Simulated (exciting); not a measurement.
# N K-edge absorption of LiCNO, all-electron BSE

Aim: the N K absorption edge of LiCNO with the electron–hole interaction treated explicitly, and what each term of the kernel does.

Calculated with exciting sodium; X-ray absorption, core-level Bethe-Salpeter equation, exchange and statically screened direct term, Tamm-Dancoff, all-electron LAPW+lo LDA.

## Step 1: Starting point

The structure is trigonal, space group R3m (No. 160). The conventional cell has a = 3.288 Å, b = 3.288 Å, c = 14.286 Å, α = 90.00°, β = 90.00°, γ = 120.00°. O has 1 C at 1.23 Å and 3 Li at 2.28 Å nearest. Nearest to N lie 1 C at 1.19 Å and 3 Li at 2.18 Å. Nearest to C lie 1 N at 1.19 Å and 1 O at 1.23 Å. Nearest to Li lie 3 N at 2.18 Å and 3 O at 2.28 Å. Farther neighbours and most contacts between anions are not listed.

As a file:

```
O N C Li
1.0
     1.64399    0.94916    4.76205
    -1.64399    0.94916    4.76205
     0.00000   -1.89831    4.76205
O N C Li
1 1 1 1
Direct
  0.58332 0.58332 0.58332
  0.41396 0.41396 0.41396
  0.49746 0.49746 0.49746
  0.00526 0.00526 0.00526
```

Differences between curves are given as r.m.s. difference over r.m.s. height.

## Step 2: Ground state

The species files are the program's own, with muffin-tin radii set in the input.

File input.xml:

```
<input>
  <title>LiCNO</title>
  <structure speciespath="." autormt="false" epslat="1.0e-5">
    <crystal>
      <basevect>3.1066874129 1.7936468141 8.9989777145</basevect>
      <basevect>-3.1066874129 1.7936468141 8.9989777145</basevect>
      <basevect>0.0000000000 -3.5872936282 8.9989777145</basevect>
    </crystal>
    <species speciesfile="O.xml" rmt="1.155">
      <atom coord="0.5833190000 0.5833190000 0.5833190000"/>
    </species>
    <species speciesfile="N.xml" rmt="1.093">
      <atom coord="0.4139600000 0.4139600000 0.4139600000"/>
    </species>
    <species speciesfile="C.xml" rmt="1.093">
      <atom coord="0.4974620000 0.4974620000 0.4974620000"/>
    </species>
    <species speciesfile="Li.xml" rmt="1.585">
      <atom coord="0.0052590000 0.0052590000 0.0052590000"/>
    </species>
  </structure>
  <groundstate do="fromscratch" xctype="LDA_PW" ngridk="4 4 4" rgkmax="7" gmaxvr="17" nempty="8" swidth="0.001" maxscl="100" epsengy="1e-5"/>
</input>
```

The run is started by

```bash
$ OMP_NUM_THREADS=1 mpirun -n 4 exciting
```

Numbers of over 12 decimals in the logs are rounded to 6 here.

Log:

```text
EXCITING SODIUM started
********************************************************************************
* Ground-state run starting from atomic densities                              *
********************************************************************************
+ Starting initialization                                                      +
[... lattice and species ...]
 Spin treatment                             :    spin-unpolarised
 Number of Bravais lattice symmetries       :      12
[...]
valence-band maximum at   17      0.5000  0.5000  0.5000
     conduction-band minimum at    1      0.0000  0.0000  0.0000
+ Self-consistent loop stopped                                                 +
 STATE.OUT is written
********************************************************************************
* Groundstate module stopped                                                   *
********************************************************************************
 Total time spent (seconds)                 :       431.85
| EXCITING SODIUM stopped                                                      =
[key lines of the parts left out:]
Total energy                               :      -174.49018611
Fermi energy                               :         0.10688804
```

Elapsed: 7.2 min, on 4 MPI ranks of Intel Xeon at 2.50GHz (Skylake/Cascade Lake), shared host.

The mesh shows a gap of 4.49 eV. Core levels (Dirac, from the valence top):

```tsv
atom	level	energy (eV)
O	1s1/2	-501.6
N	1s1/2	-370.8
C	1s1/2	-262.8
```

## Step 3: A richer basis for the empty states

Each species file gets more local orbitals, built from u and its energy derivative at 0.15 Ha and u at 0.9 Ha.

input.xml is that of step 2.

File SPECIES.xml, added lines:

```
<lo l="L">  <!-- L = 0, 1, 2 -->
  <wf matchingOrder="0" trialEnergy="0.1500" searchE="false"/>
  <wf matchingOrder="1" trialEnergy="0.1500" searchE="false"/>
  <wf matchingOrder="0" trialEnergy="0.9000" searchE="false"/>
</lo>
```

The run is started by

```bash
$ OMP_NUM_THREADS=1 mpirun -n 4 exciting
```

Log:

```text
EXCITING SODIUM started
********************************************************************************
* Ground-state run starting from atomic densities                              *
********************************************************************************
+ Starting initialization                                                      +
[... lattice and species ...]
 Spin treatment                             :    spin-unpolarised
 Number of Bravais lattice symmetries       :      12
[...]
valence-band maximum at   17      0.5000  0.5000  0.5000
     conduction-band minimum at    1      0.0000  0.0000  0.0000
+ Self-consistent loop stopped                                                 +
 STATE.OUT is written
********************************************************************************
* Groundstate module stopped                                                   *
********************************************************************************
 Total time spent (seconds)                 :       370.31
| EXCITING SODIUM stopped                                                      =
[key lines of the parts left out:]
Total energy                               :      -174.49074961
Fermi energy                               :         0.10701507
```

Wall time 6.2 min (4 MPI ranks).

Against the first ground state the total energy moves by -4 meV an atom and the gap by 0.00 eV.

## Step 4: Screening, kernels and BSE for N atom 2

The absorber has 1 C at 1.19 Å (terminal, site symmetry 3m).

Changes to input.xml since step 3:

```diff
@@ -21,3 +21,20 @@
   </structure>
-  <groundstate do="fromscratch" xctype="LDA_PW" ngridk="4 4 4" rgkmax="7" gmaxvr="17" nempty="8" swidth="0.001" maxscl="100" epsengy="1e-5"/>
+  <groundstate do="skip" xctype="LDA_PW" ngridk="4 4 4" rgkmax="7" gmaxvr="17" nempty="8" swidth="0.001" maxscl="100" epsengy="1e-5"/>
+  <xs xstype="BSE" ngridk="4 4 4" ngridq="4 4 4" vkloff="0.097 0.273 0.493" rgkmax="7" nempty="22" gqmax="3" lmaxapwwf="5" lmaxemat="2" broad="0.01654" tevout="true">
+    <energywindow intv="13.348 14.965" points="439"/>
+    <screening screentype="full" nempty="40"/>
+    <BSE xas="true" xasspecies="2" xasatom="1" xasedge="K" bsetype="singlet" nstlxas="1 18"/>
+    <qpointset>
+      <qpoint>0 0 0</qpoint>
+    </qpointset>
+    <plan>
+      <doonly task="xsgeneigvec"/>
+      <doonly task="writepmatxs"/>
+      <doonly task="scrgeneigvec"/>
+      <doonly task="scrwritepmat"/>
+      <doonly task="screen"/>
+      <doonly task="scrcoulint"/>
+      <doonly task="exccoulint"/>
+    </plan>
+  </xs>
 </input>
```

File input.xml for the last start (plan only):

```
  <plan>
    <doonly task="bse"/>
  </plan>
```

The run is started by

```bash
$ OMP_NUM_THREADS=1 mpirun -n 4 exciting
$ OMP_NUM_THREADS=4 exciting
```

Log:

```text
| EXCITING SODIUM started for task xsgeneigvec ( 301)                          =
One-shot GS runs for BSE calculations
One-shot GS runs for k+qmt/2 grids
Info(xsgeneigvec): Generating eigenvectors for Q-point      1
Info(xsgeneigvec): Generation of eigenvectors finished
| EXCITING SODIUM started for task writepmatxs ( 320)                          =
Info(writepmatxs): Momentum matrix elements finished
| EXCITING SODIUM started for task scrgeneigvec ( 401)                         =
One-shot GS runs for BSE calculations
One-shot GS runs for k+qmt/2 grids
[...]
Info(setup_bse_block): Setting up RR part of hamiltonian
Info(setup_bse_block): Singlet spin state
Info(bse): Diagonalizing RR Hamiltonian (TDA)
Info(bse): Invoking Lapack routine ZHEEVR
      2304 eigen solutions found in the interval:
         i1=       1 i2=    2304
Info(bse): Writing excition energies and oscillator strengths to text file.
Info(makespectrum_dist): Making spectrum using formula for coupling with time reversed AR basis.
Info(makespectrum_dist): Using formalism for vanishing momentum transfer.
Info(writederived): Writing quantities derived from the macroscopic dielectric function.
Info(bselauncher): Spectrum finished for iqmt=  1
Info(bselauncher): All done for BSE type singlet
```

Run time: 51 min. Hardware: 4 MPI ranks.

Wall time by task: xsgeneigvec 1.7 min, writepmatxs 14 s, scrgeneigvec 1.7 min, scrwritepmat 16 s, screen 15 min, scrcoulint 25 min, exccoulint 6 min, bse 61 s.

The N K spectrum of N atom 2 (energy from the Kohn–Sham onset, core level to the lowest empty state found on the meshes used, 375.22 eV; the ground-state mesh sets it, and the shifted mesh has its lowest transition 0.27 eV above it; Im ε scaled to the maximum of the singlet run; cut below the end of the band set):

```tsv
E (eV)	isotropic	ε ⊥ c	ε ∥ c
-7.0	0.02	0.03	0.01
-6.5	0.03	0.04	0.01
-6.0	0.04	0.06	0.01
-5.5	0.06	0.09	0.01
-5.0	0.12	0.17	0.01
-4.5	0.26	0.38	0.02
-4.0	0.73	1.08	0.03
-3.5	0.82	1.20	0.05
-3.0	0.32	0.42	0.12
-2.5	0.23	0.18	0.32
-2.0	0.16	0.10	0.26
-1.5	0.08	0.07	0.11
-1.0	0.07	0.06	0.09
-0.5	0.08	0.07	0.11
0.0	0.10	0.09	0.12
0.5	0.10	0.09	0.12
1.0	0.10	0.08	0.12
1.5	0.12	0.10	0.16
2.0	0.12	0.10	0.17
2.5	0.14	0.11	0.21
3.0	0.18	0.14	0.27
3.5	0.25	0.21	0.34
4.0	0.37	0.33	0.44
4.5	0.34	0.31	0.40
5.0	0.23	0.22	0.25
5.5	0.18	0.20	0.14
6.0	0.13	0.15	0.10
6.5	0.11	0.12	0.08
7.0	0.09	0.11	0.07
7.5	0.09	0.10	0.06
8.0	0.07	0.09	0.04
8.5	0.07	0.09	0.03
9.0	0.06	0.08	0.02
9.5	0.06	0.07	0.03
10.0	0.05	0.07	0.03
10.5	0.04	0.06	0.02
11.0	0.04	0.05	0.02
11.5	0.04	0.05	0.02
12.0	0.05	0.06	0.01
12.5	0.03	0.04	0.01
13.0	0.03	0.03	0.02
13.5	0.02	0.03	0.02
14.0	0.02	0.02	0.02
14.5	0.03	0.03	0.03
15.0	0.03	0.03	0.03
15.5	0.04	0.04	0.04
16.0	0.04	0.04	0.04
16.5	0.04	0.04	0.05
17.0	0.05	0.04	0.07
17.5	0.05	0.03	0.09
18.0	0.06	0.04	0.11
18.5	0.07	0.04	0.13
19.0	0.08	0.05	0.15
```

Maxima (height): -3.7 eV (1.00) and 4.1 eV (0.38).

The Hamiltonian has 2304 rows. The lowest groups of eigenvalues and the brightest ones, on the scale above (the program counts from the shifted mesh's onset, 0.27 eV higher). Core spinors bring spin-forbidden partners, so dark means forbidden by spin or by symmetry, and the shifted mesh splits states that symmetry would keep together:

```tsv
energy (eV)	states within 10 meV	relative strength
-3.845	2	dark
-3.722	2	1.00
-2.354	1	dark
-2.312	1	0.12
-0.635	2	0.015
-0.542	2	7.4e-4
4.033	1	0.065
4.123	1	0.055
4.216	2	0.025
4.462	2	0.028
4.663	4	0.029
```

## Step 5: Independent particles

Changes to input.xml since step 4:

```diff
@@ -25,3 +25,3 @@
     <screening screentype="full" nempty="40"/>
-    <BSE xas="true" xasspecies="2" xasatom="1" xasedge="K" bsetype="singlet" nstlxas="1 18"/>
+    <BSE xas="true" xasspecies="2" xasatom="1" xasedge="K" bsetype="IP" nstlxas="1 18"/>
     <qpointset>
@@ -30,9 +30,3 @@
     <plan>
-      <doonly task="xsgeneigvec"/>
-      <doonly task="writepmatxs"/>
-      <doonly task="scrgeneigvec"/>
-      <doonly task="scrwritepmat"/>
-      <doonly task="screen"/>
-      <doonly task="scrcoulint"/>
-      <doonly task="exccoulint"/>
+      <doonly task="bse"/>
     </plan>
```

The run is started by

```bash
$ OMP_NUM_THREADS=4 exciting
```

Log:

```text
| EXCITING SODIUM started for task bse ( 445)                                  =
Info(bselauncher): Init time:    2.043477
Info(bselauncher): Setting up and diagonalizing BSE Hamiltonian.
Info(bselauncher): Using momentum transfer vectors from list :   1 to  1
Info(bselauncher): Distributing qmt-points over   1 processes.
Info(bselauncher): BSE type: IP
Info(bselauncher): Momentum transfer list index: iqmt=  1
Info(bselauncher): Momentum transfer: vqmtl=   0.000   0.000   0.000
Info(bse): Inspecting occupations...
Info(setranges_modxs): Number of non-reduced k-points:       64
[...]
highest unoccupied state:  27
  Opening gap with a scissor of:      0.000/H      0.000/eV
Info(select_transitions): Number of participating transitions:    2304
Info(bse): Selecting transitions...
Info(bse):bsegap (eV):   375.491037
Info(bse): IP requested, nothing much to do
Info(bse): Writing excition energies and oscillator strengths to text file.
Info(makespectrum_dist): Making spectrum using formula for coupling with time reversed AR basis.
Info(makespectrum_dist): Using formalism for vanishing momentum transfer.
Info(writederived): Writing quantities derived from the macroscopic dielectric function.
Info(bselauncher): Spectrum finished for iqmt=  1
Info(bselauncher): All done for BSE type IP
```

Wall time 4.5 s (4 threads).

Maxima (height): 1.5 eV (0.31), 2.7 eV (0.38), 9.2 eV (0.38) and 13.6 eV (0.11). Against the singlet run the r.m.s. difference is 102 %. Moving the earlier curve by +5.5 eV leaves 55 %. The highest maximum lies at 2.7 eV (0.38), against -3.7 eV (1.00).

## Step 6: Exchange alone

Changes to input.xml since step 5:

```diff
@@ -25,3 +25,3 @@
     <screening screentype="full" nempty="40"/>
-    <BSE xas="true" xasspecies="2" xasatom="1" xasedge="K" bsetype="IP" nstlxas="1 18"/>
+    <BSE xas="true" xasspecies="2" xasatom="1" xasedge="K" bsetype="RPA" nstlxas="1 18"/>
     <qpointset>
```

The run is started by

```bash
$ OMP_NUM_THREADS=4 exciting
```

Log:

```text
| EXCITING SODIUM started for task bse ( 445)                                  =
Info(bselauncher): Init time:    1.912126
Info(bselauncher): Setting up and diagonalizing BSE Hamiltonian.
Info(bselauncher): Using momentum transfer vectors from list :   1 to  1
Info(bselauncher): Distributing qmt-points over   1 processes.
Info(bselauncher): BSE type: RPA
Info(bselauncher): Momentum transfer list index: iqmt=  1
Info(bselauncher): Momentum transfer: vqmtl=   0.000   0.000   0.000
Info(bse): Inspecting occupations...
Info(setranges_modxs): Number of non-reduced k-points:       64
[...]
Info(setup_bse_block): Setting up RR part of hamiltonian
Info(setup_bse_block): Using RPA approximation
Info(bse): Diagonalizing RR Hamiltonian (TDA)
Info(bse): Invoking Lapack routine ZHEEVR
      2304 eigen solutions found in the interval:
         i1=       1 i2=    2304
Info(bse): Writing excition energies and oscillator strengths to text file.
Info(makespectrum_dist): Making spectrum using formula for coupling with time reversed AR basis.
Info(makespectrum_dist): Using formalism for vanishing momentum transfer.
Info(writederived): Writing quantities derived from the macroscopic dielectric function.
Info(bselauncher): Spectrum finished for iqmt=  1
Info(bselauncher): All done for BSE type RPA
```

It took 59 s on 4 threads.

Maxima (height): 2.8 eV (0.38), 9.2 eV (0.39) and 13.6 eV (0.11). Against the independent-particle run the r.m.s. difference is 6 %. The highest maximum lies at 9.2 eV (0.39), against 2.7 eV (0.38).

## Step 7: A changed run

In this try the input is made faulty on purpose, to show what that does.

Changes to input.xml since step 6:

```diff
@@ -24,4 +24,4 @@
     <energywindow intv="13.348 14.965" points="439"/>
-    <screening screentype="full" nempty="40"/>
-    <BSE xas="true" xasspecies="2" xasatom="1" xasedge="K" bsetype="RPA" nstlxas="1 18"/>
+    <screening screentype="full" nempty="3"/>
+    <BSE xas="true" xasspecies="2" xasatom="1" xasedge="K" bsetype="singlet" nstlxas="1 18"/>
     <qpointset>
@@ -30,3 +30,6 @@
     <plan>
-      <doonly task="bse"/>
+      <doonly task="scrgeneigvec"/>
+      <doonly task="scrwritepmat"/>
+      <doonly task="screen"/>
+      <doonly task="scrcoulint"/>
     </plan>
```

File input.xml for the last start (plan only):

```
  <plan>
    <doonly task="bse"/>
  </plan>
```

The run is started by

```bash
$ OMP_NUM_THREADS=1 mpirun -n 4 exciting
$ OMP_NUM_THREADS=4 exciting
```

Log:

```text
| EXCITING SODIUM started for task scrgeneigvec ( 401)                         =
One-shot GS runs for BSE calculations
One-shot GS runs for k+qmt/2 grids
Info(xsgeneigvec): Generating eigenvectors for Q-point      1
Using screening GS parameters.
Info(xsgeneigvec): Generation of eigenvectors finished
| EXCITING SODIUM started for task scrwritepmat ( 420)                         =
Info(writepmatxs): Momentum matrix elements finished
Info(scrwritepmat): Momentum matrix elements for screening finished
| EXCITING SODIUM started for task screen ( 430)                               =
[...]
Info(setup_bse_block): Setting up RR part of hamiltonian
Info(setup_bse_block): Singlet spin state
Info(bse): Diagonalizing RR Hamiltonian (TDA)
Info(bse): Invoking Lapack routine ZHEEVR
      2304 eigen solutions found in the interval:
         i1=       1 i2=    2304
Info(bse): Writing excition energies and oscillator strengths to text file.
Info(makespectrum_dist): Making spectrum using formula for coupling with time reversed AR basis.
Info(makespectrum_dist): Using formalism for vanishing momentum transfer.
Info(writederived): Writing quantities derived from the macroscopic dielectric function.
Info(bselauncher): Spectrum finished for iqmt=  1
Info(bselauncher): All done for BSE type singlet
```

It took 31 min on 4 MPI ranks.

Wall time by task: scrgeneigvec 94 s, scrwritepmat 12 s, screen 2.7 min, scrcoulint 26 min, bse 34 s.

(Part 1 of 2 ends here.)

[Banner, clock and machine lines of the logs are left out without a mark of their own.]

[Logs are printed without paths, hosts, clocks, repeated set-up lines and the standing remarks that a program may print on its own settings, such as how far it seeks lower states.]

[Hosts, paths, dates, database ids (printed as entryN), source tags and the programs' standing remarks are cut or masked in the printed files.]
